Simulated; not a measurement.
# LiCaCl3 (model cell, started as cubic perovskite with Ca in the octahedra): following an unstable mode, part 3 of 3

Aim: this structure of LiCaCl3 (model cell, started as cubic perovskite with Ca in the octahedra) is to be tested for unstable modes, and one is followed downhill.

DFT PBEsol, scalar-relativistic, plane waves, PAW; PAW set soft_1.

So far. Step 5 (Energy along the mode, all amplitudes (two of the runs …): The lowest of the steps tried is the last one, at 0.6 Å, 31.2 meV/atom below the parent; the bottom of the well need not coincide with a step. Step 7 (The new phase in its own primitive cell): The largest force component left is 0.51 meV/Å and the pressure is 0.000 GPa, within the tolerances set. The cell now holds 30.55 Å³/atom. The relaxed cell has a = 7.587, c = 10.616 Å (conventional setting).

The structure was built from a prototype and need not be the compound's stable phase.

## Step 8: Modes of the new phase

A relaxed structure may still be a saddle point, so its zone-centre modes are computed. The response to a homogeneous field gives the Born charges and the dielectric tensor.

Contents of input.yaml:

```yaml
crystal:
  lattice:
    - [-3.7933124269, 3.7933124269, 5.3080315687]
    - [3.7933124269, -3.7933124269, 5.3080315687]
    - [3.7933124269, 3.7933124269, -5.3080315687]
  atoms:
    - { symbol: Li, position: [0.3814392405, 0.3814392405, 0.0] }
    - { symbol: Li, position: [0.6185607595, 0.6185607595, 0.0] }
    - { symbol: Ca, position: [0.5, 0.0, 0.5] }
    - { symbol: Ca, position: [0.0, 0.5, 0.5] }
    - { symbol: Cl, position: [0.2873317013, 0.7126682987, 0.0] }
    - { symbol: Cl, position: [0.7126682987, 0.2873317013, 0.0] }
    - { symbol: Cl, position: [0.25, 0.75, 0.5] }
    - { symbol: Cl, position: [0.75, 0.25, 0.5] }
    - { symbol: Cl, position: [0.2873317013, 0.2873317013, 0.5746634027] }
    - { symbol: Cl, position: [0.7126682987, 0.7126682987, 0.4253365973] }
kpoints:
  mp_grid: { grid: [4, 4, 4] }
hamiltonian:
  xc: pbesol
  pseudopotentials: { kind: paw, paw: { folder: soft_1 }, xc_functional: pbe }
scf:
  occupations: { method: fixed }
output:
  eigenvalues: true
phonons:
  method: dfpt
  dielectric: true
  rigid_motions: translations
```

Run with:

```bash
$ dft run input.yaml --threads 4 --pin off --max-ram 16384MiB --backend cpu --events-out ev --progress --plain --runs-dir out
```

Numbers of over 12 decimals in the logs are rounded to 6 here.

What it wrote:

```text
[...]
Crystal: 10 atoms, lattice volume = 305.514 Å³
Basis set: ecut = 420 eV, 5977 PW (Γ), exchange–correlation on 108×108×108 points (8 copies of the dense FFT grid, shifted against one another)
Bands: 44, of which v1, the nominal top of the filled ones, is band 34 counted from 1 (33 counted from 0)
Symmetry: 16 space group operations
k-points: 36 of 64 (irreducible under 1 space group operation, time reversal used)
[...]
SCF iter   1: F=—  HF=-10383.523955 eV  |F-HF|=—  |Δ(HF+E_count)|=         —  Δρ=5.03e-2  dr2=1.55e1  ethr=3.10e-3  ⟨swp⟩=8.9  Hψ=8419  notcnv=0  defer=229
[...]
SCF iter  12: F=-10378.257479 eV  HF=-10378.257479 eV  |F-HF|=2.62e-10  |Δ(HF+E_count)|=   1.84e-9  Δρ=1.19e-7  dr2=7.76e-11  ethr=1.00e-12  ⟨swp⟩=22.4  Hψ=13959  notcnv=0
SCF 1 converged in 12 iterations: F = -10378.257479 eV  dr2 = 7.76e-11
[...]
NSCF: frozen V_eff on 3 k-points
DFPT response loops at Γ: preconditioner auto → none (the input reference at scf.mixing.eps_inf says where Resta's filter doesn't serve); β = 0.50; Broyden in place of MSR1
SCF converged after 12 iterations
Free energy (F): -10378.257479 eV
[...]
Internal energy: -10378.257479 eV  (E = F + TS)
E sigma→0 (E₀):  -10378.257479 eV
Fermi energy:    0.017381 eV
[...]
--- Band table (eV; the first three rows and the last of 36) ---
  k-point 0: bands = [... 30 lower, -0.1658, -0.1658, 0.0086, 0.0086, 4.7481, 5.6005, 5.6005, 5.6970, ... 6 higher]
  k-point 1: bands = [... 30 lower, -0.2836, -0.2035, -0.1571, 0.0135, 5.2411, 5.6136, 5.9264, 6.0084, ... 6 higher]
  k-point 2: bands = [... 30 lower, -0.5241, -0.3754, -0.1388, 0.0174, 5.6185, 6.1761, 6.2098, 6.2765, ... 6 higher]
  k-point 35: bands = [... 30 lower, -0.5043, -0.4459, -0.4459, -0.4198, 5.4111, 5.7481, 6.3589, 6.5210, ... 6 higher]
--- Phonons (Γ-DFPT): 9 representative perturbations + reference, on 36 of 64 k-points (Σ response iterations 34) ---
  k mesh reduced under 1 symmetry operation, with k and −k counted as one. Each operation leaves every solved perturbation unchanged. A smaller set is not considered because the run solves the response to a homogeneous field
  ASR residual: 1.196e-4 → 0.000e0 eV/Å²; symmetrization residual: 1.484e-6 eV/Å²
  ASR residual per site (eV/Å²): 8.72e-6 8.72e-6 6.68e-5 6.68e-5 9.97e-5 9.97e-5 1.20e-4 1.20e-4 9.97e-5 9.97e-5
  Γ frequencies (cm⁻¹): -84.56 -84.56 -43.98 -39.50 -39.50 0.00 0.00 0.00 34.26 35.86 35.86 92.24 105.91 105.91 116.86 116.86 134.26 134.26 178.30 185.35 199.22 224.19 233.65 249.31 249.31 267.33 268.21 268.21 283.04 357.33
  ε∞ (high-frequency dielectric tensor):
        2.418380    -0.000000    -0.000000
        0.000000     2.418380     0.000000
       -0.000000     0.000000     2.422817
  softest optical mode at Γ: -84.56 cm⁻¹; the repairs (sum rule, projections) moved no ω² at Γ by more than (1.63 cm⁻¹)²
  Born effective charges Z* (e; rows j = field, columns β = displacement):
    site 0:
         1.16961   -0.00000    0.00000
        -0.00000    1.16961   -0.00000
         0.00000    0.00000    0.88820
    site 1:
         1.16961   -0.00000   -0.00000
        -0.00000    1.16961    0.00000
        -0.00000   -0.00000    0.88820
    site 2:
         2.89055   -0.00000   -0.00000
        -0.00000    1.74554    0.00000
         0.00000    0.00000    2.57063
    site 3:
         1.74554   -0.00000   -0.00000
        -0.00000    2.89055    0.00000
         0.00000    0.00000    2.57063
    site 4:
        -1.36506   -0.34693   -0.00000
        -0.34693   -1.36506    0.00000
        -0.00000   -0.00000   -0.65851
    site 5:
        -1.36506   -0.34693    0.00000
        -0.34693   -1.36506    0.00000
        -0.00000   -0.00000   -0.65851
    site 6:
        -0.75754   -0.00000   -0.00000
        -0.00000   -0.75754    0.00000
        -0.00000    0.00000   -2.14182
    site 7:
        -0.75754   -0.00000    0.00000
        -0.00000   -0.75754   -0.00000
         0.00000   -0.00000   -2.14182
    site 8:
        -1.36506    0.34693    0.00000
         0.34693   -1.36506    0.00000
        -0.00000   -0.00000   -0.65851
    site 9:
        -1.36506    0.34693    0.00000
         0.34693   -1.36506   -0.00000
        -0.00000   -0.00000   -0.65851
  Z* charge neutrality: 4.417e-5 e pre-enforcement
  k-mesh period / interband length: 30.3 Å / 1.28 Å = 23.66 at k = (0.0000, 0.0000, 0.0000), direct gap 4.740 eV — 14 or more, which is no proof of convergence
  optical modes at Γ without the LO–TO term, one row a degenerate level:
      ω (cm⁻¹)  modes    IR ((D/Å)²/amu)
        -84.56      2             0.0000
        -43.98      1             0.0000
        -39.50      2             0.0000
         34.26      1             0.0000
         35.86      2             4.7915
         92.24      1             0.5185
        105.91      2             0.0000
[...]
optical modes at Γ + LO–TO along q̂ = [1.0000, 0.0000, 0.0000]:
      ω (cm⁻¹)  modes    IR ((D/Å)²/amu)
[...]
optical modes at Γ + LO–TO along q̂ = [0.0000, 1.0000, 0.0000]:
      ω (cm⁻¹)  modes    IR ((D/Å)²/amu)
[...]
optical modes at Γ + LO–TO along q̂ = [0.0000, 0.0000, 1.0000]:
      ω (cm⁻¹)  modes    IR ((D/Å)²/amu)
[...]
116.86      2             0.7987
        134.26      2            17.9091
        178.30      1             0.0000
        199.22      1             0.0000
        209.86      1             1.2579
        224.19      1             0.0000
        233.65      1             0.0000
        249.31      2             2.3086
        268.21      2            17.3319
        283.04      1             0.0000
        344.46      1            18.6063
        357.33      1             0.0000
```

Wall time 4.1 min (4 threads of Arm Neoverse V1, shared host); peak memory 2.3 GiB.

Numbers from this step:

```
sum-rule residual before enforcement                    : 1.20e-4 eV/Å²
miss of the charge sum rule                             : 4.42e-5 e
point group                                             : 4/mmm
highest optical mode at the zone centre (no LO-TO term) : 357.3 cm⁻¹
lowest optical zone-centre mode                         : -84.56 cm⁻¹
mean high-frequency dielectric constant                 : 2.420
largest Born charge (third of the trace)                : 2.402 e
top of the zone-centre spectrum with the field          : 357.3 cm⁻¹
```

Without the LO-TO term. Patterns of degenerate modes are one choice out of their space. Modes at Γ, with each element's share of the kinetic energy (negative means imaginary):

| mode | frequency (cm⁻¹) | symmetry | Li % | Ca % | Cl % |
| --- | --- | --- | --- | --- | --- |
| 1 | -84.6 | Eg | 85 | 0 | 15 |
| 2 | -84.6 | Eg | 85 | 0 | 15 |
| 3 | -44.0 | B2g | 0 | 0 | 100 |
| 4 | -39.5 | Eg | 7 | 0 | 93 |
| 5 | -39.5 | Eg | 7 | 0 | 93 |
| 6 | 0.0 | acoustic | 5 | 26 | 69 |
| 7 | 0.0 | acoustic | 5 | 26 | 69 |
| 8 | 0.0 | acoustic | 5 | 26 | 69 |
| 9 | 34.3 | B1u | 0 | 0 | 100 |
| 10 | 35.9 | Eu | 13 | 4 | 83 |
| 11 | 35.9 | Eu | 13 | 4 | 83 |
| 12 | 92.2 | A2u | 6 | 34 | 59 |
| 13 | 105.9 | Eg | 8 | 0 | 92 |
| 14 | 105.9 | Eg | 8 | 0 | 92 |
| 15 | 116.9 | Eu | 31 | 54 | 15 |
| 16 | 116.9 | Eu | 31 | 54 | 15 |
| 17 | 134.3 | Eu | 19 | 20 | 61 |
| 18 | 134.3 | Eu | 19 | 20 | 61 |
| 19 | 178.3 | A1g | 0 | 0 | 100 |
| 20 | 185.3 | A2u | 89 | 0 | 11 |
| 21 | 199.2 | A2g | 0 | 0 | 100 |
| 22 | 224.2 | B1g | 0 | 0 | 100 |
| 23 | 233.7 | B2u | 0 | 100 | 0 |
| 24 | 249.3 | Eu | 32 | 66 | 2 |
| 25 | 249.3 | Eu | 32 | 66 | 2 |
| 26 | 267.3 | A2u | 0 | 39 | 61 |
| 27 | 268.2 | Eu | 0 | 29 | 70 |
| 28 | 268.2 | Eu | 0 | 29 | 70 |
| 29 | 283.0 | B1g | 0 | 0 | 100 |
| 30 | 357.3 | A1g | 100 | 0 | 0 |

Displacements in mode 1 (-84.6 cm⁻¹), the largest set to 1:
```
Li1  1.00  0.49  0.00
Li2 -1.00 -0.49  0.00
Ca3  0.00  0.00  0.00
Ca4  0.00  0.00  0.00
Cl5  0.00  0.00  0.00
Cl6  0.00  0.00  0.00
Cl7 -0.19  0.09  0.00
Cl8  0.19 -0.09  0.00
Cl9  0.00  0.00  0.01
Cl10 0.00  0.00 -0.01
```

Displacements in mode 16 (116.9 cm⁻¹), the largest set to 1:
```
Li1 -1.00 -0.13  0.00
Li2 -1.00 -0.13  0.00
Ca3 -0.01  0.10  0.00
Ca4  0.77  0.00  0.00
Cl5  0.02  0.14  0.00
Cl6  0.02  0.14  0.00
Cl7 -0.23 -0.03  0.00
Cl8 -0.23 -0.03  0.00
Cl9 -0.02 -0.14  0.00
Cl10-0.02 -0.14  0.00
```

Optical modes at the zone centre, without and with the macroscopic field of the longitudinal modes; each column is sorted by frequency, so a row need not hold one and the same mode. Modes with and without the field, by row:

| rank among optical modes | no field (cm⁻¹) | q along (1, 0, 0) (cm⁻¹) | q along (0, 0, 1) (cm⁻¹) |
| --- | --- | --- | --- |
| 1 | -84.6 | -84.6 | -84.6 |
| 2 | -84.6 | -84.6 | -84.6 |
| 3 | -44 | -44 | -44 |
| 4 | -39.5 | -39.5 | -39.5 |
| 5 | -39.5 | -39.5 | -39.5 |
| 6 | 34.3 | 34.3 | 34.3 |
| 7 | 35.9 | 35.9 | 35.9 |
| 8 | 35.9 | 58.2 | 35.9 |
| 9 | 92.2 | 92.2 | 95.5 |
| 10 | 105.9 | 105.9 | 105.9 |
| 11 | 105.9 | 105.9 | 105.9 |
| 12 | 116.9 | 116.9 | 116.9 |
| 13 | 116.9 | 117.6 | 116.9 |
| 14 | 134.3 | 134.3 | 134.3 |
| 15 | 134.3 | 178.3 | 134.3 |
| 16 | 178.3 | 185.3 | 178.3 |
| 17 | 185.3 | 186.7 | 199.2 |
| 18 | 199.2 | 199.2 | 209.9 |
| 19 | 224.2 | 224.2 | 224.2 |
| 20 | 233.7 | 233.7 | 233.7 |
| 21 | 249.3 | 249.3 | 249.3 |
| 22 | 249.3 | 251.4 | 249.3 |
| 23 | 267.3 | 267.3 | 268.2 |
| 24 | 268.2 | 268.2 | 268.2 |
| 25 | 268.2 | 283 | 283 |
| 26 | 283 | 337.7 | 344.5 |
| 27 | 357.3 | 357.3 | 357.3 |

Born charge (rows field, columns displacement) (e), principal values of the symmetric part by kind of site:

| atom | atoms with these values | low | middle | high | mean |
| --- | --- | --- | --- | --- | --- |
| Li1 | 2 | 0.89 | 1.17 | 1.17 | 1.08 |
| Ca3 | 2 | 1.75 | 2.57 | 2.89 | 2.40 |
| Cl5 | 4 | -1.71 | -1.02 | -0.66 | -1.13 |
| Cl7 | 2 | -2.14 | -0.76 | -0.76 | -1.22 |

In full for Li1:

```
1.17 0.00 0.00
0.00 1.17 0.00
0.00 0.00 0.89
```

High-frequency dielectric tensor:

```
2.42 0.00 0.00
0.00 2.42 0.00
0.00 0.00 2.42
```

Transverse modes; imaginary modes are left out. Lines of the infrared spectrum (strongest = 100):

| position (cm⁻¹) | relative intensity |
| --- | --- |
| 34 | 0.0 |
| 36 | 27 |
| 92 | 2.9 |
| 106 | 0.0 |
| 117 | 4.5 |
| 134 | 100 |
| 178 | 0.0 |
| 185 | 42 |
| 199 | 0.0 |
| 224 | 0.0 |
| 234 | 0.0 |
| 249 | 13 |
| 267 | 67 |
| 268 | 97 |
| 283 | 0.0 |
| 357 | 0.0 |

Before it was imposed, the acoustic sum rule was missed by 1.2e-4 eV/Å² and the charge sum rule by 4.4e-5 e. Small misses are needed for a sound result but don't prove that mesh and cutoff are converged. The lowest optical mode is imaginary, 84.6i cm⁻¹, so the energy falls along it.

## Step 9: Outcome

| Quantity | Value |
| --- | --- |
| unstable mode of the parent | q = (-0.5, -0.5, -0.5), 178i cm⁻¹ |
| depth at the lowest point sampled | 31.2 meV/atom |
| largest atomic shift at that point | 0.6 Å |
| space group reached (within 0.01 Å) | I4/mmm |
| energy gained over the parent (first relaxation, on the mesh of the frozen mode) | 129 meV/atom |
| volume per atom, phase reached | 30.6 Å³ |
| gap on the k-mesh, phase reached | 4.73 eV |
| lowest optical zone-centre mode, phase reached | -84.6 cm⁻¹ |
| highest optical mode at the zone centre (no LO-TO term), phase reached | 357 cm⁻¹ |

**Reading.** Along this mode the structure falls into I4/mmm, 129 meV/atom below the parent. At the parent's cell the well is 31.22 meV/atom deep on the steps tried, with its lowest point at a shift of 0.6 Å. That is the last step tried, so the steps alone don't bracket the bottom of the well. Relaxing atoms and cell changes the gain by +98.02 meV/atom against the lowest step (energies at zero smearing). Most of the total comes from this relaxation. The new phase still has an imaginary mode at the zone centre of its cell, so it is a saddle point on the way to a lower structure. Of the 6 patterns followed to their end from this parent, this one ends 106 meV/atom above the lowest, Imma. Each path keeps the symmetry of its pattern, so a lower phase may lie along a pattern not tried. The PAW files were made for PBE and serve the other functionals too. The starting cell was built on a prototype and not taken from a measurement, so the phase need not exist.

[Logs are printed without paths, hosts, clocks, repeated set-up lines and the standing remarks that a program may print on its own settings, such as how far it seeks lower states.]

[Hosts, paths, dates, database ids (printed as entryN), source tags and the programs' standing remarks are cut or masked in the printed files.]
